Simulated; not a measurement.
The system is linear Fe chain, S set into the chain.

The cell holds 14 atoms: 13 Fe and 1 S. Cell: a = 7.500 Å, b = 7.500 Å, c = 31.505 Å, α = 90.0°, β = 90.0°, γ = 90.0°. Regions: held atoms, 7 atoms (7 Fe); free atoms, 7 atoms (6 Fe and 1 S). Vacuum lies along a and b. The structure's axis is c.

```xyz
14
Lattice="7.5000 0.0000 0.0000 0.0000 7.5000 0.0000 0.0000 0.0000 31.5051" Properties=species:S:1:pos:R:3
Fe    3.7500    3.7500    0.0000
Fe    3.7500    3.7500    2.2659
Fe    3.7500    3.7500    4.5319
Fe    3.7500    3.7500    6.7978
Fe    3.7500    3.7500    8.9858
Fe    3.7500    3.7500   11.4253
Fe    3.7500    3.7500   13.6024
Fe    3.7500    3.7500   17.9006
Fe    3.7500    3.7500   20.0787
Fe    3.7500    3.7500   22.5191
Fe    3.7500    3.7500   24.7073
Fe    3.7500    3.7500   26.9732
Fe    3.7500    3.7500   29.2392
S     3.7500    3.7500   15.7513
```

Method: DFT PBE, plane waves, PAW; transmission of a junction in a chain. Run with cutoff 420 eV, 1×1×4 k-mesh, Fermi-Dirac occupations, smearing width 0.05 eV, collinear spin, defect S set into the chain, PAW set soft 2, starting moments on Fe and S, summing to 38.66 μB. The run is spin-polarised. The program calls the step of the lead's Hamiltonian too large. The largest term of its error estimate for the conductance is 406 %.

In doubt: warnings of the run leave room for a lower electronic state, so energies may not be the lowest and differences between runs may mislead.

Give the transmission against energy at this level of theory.

Each channel passes at most one electron wave, so a value between whole numbers means that at least one channel is partly reflected. At the Fermi level the transmission is 0.388 (spin up) and 0.828 (spin down).

Transmission against energy, zero at the Fermi level:

```tsv
energy (eV)	spin up	spin down
-2.000	2.13	0.339
-1.895	2.04	0.379
-1.790	2.13	0.421
-1.685	1.52	0.460
-1.615	1.12	0.481
-1.510	1.40	0.502
-1.405	1.32	0.508
-1.300	1.49	0.497
-1.265	1.53	0.490
-1.195	1.46	0.585
-1.090	1.00	0.558
-0.985	0.789	0.874
-0.915	0.746	1.45
-0.810	0.710	2.30
-0.705	0.673	2.15
-0.600	0.627	1.95
-0.495	0.576	2.20
-0.425	0.542	2.50
-0.390	0.525	2.46
-0.285	0.478	1.60
-0.215	0.450	1.33
-0.110	0.416	1.24
-0.005	0.389	0.845
0.100	0.369	0.550
0.205	0.356	0.507
0.310	0.349	0.604
0.415	0.345	0.713
0.485	0.345	0.882
0.590	0.347	1.29
0.695	0.350	1.81
0.800	0.353	2.24
0.905	0.356	2.38
1.010	0.356	2.42
1.115	0.354	2.40
1.185	0.351	2.39
1.290	0.344	2.45
1.325	0.341	2.45
1.395	0.336	2.35
1.500	0.354	2.06
1.605	0.386	1.89
1.710	0.420	1.85
1.815	0.451	1.95
1.885	0.473	0.289
```

The run (SCF, transmission and DOS, PBE, spin-polarised, Fe13S, 14 atoms, k-mesh 1×1×4, cutoff 420 eV) took 4.5 min on 4 threads of Arm Neoverse V2, shared host.

[Logs are printed without paths, hosts, clocks, repeated set-up lines and the standing remarks that a program may print on its own settings, such as how far it seeks lower states.]

[Hosts, paths, dates, database ids (printed as entryN), source tags and the programs' standing remarks are cut or masked in the printed files.]
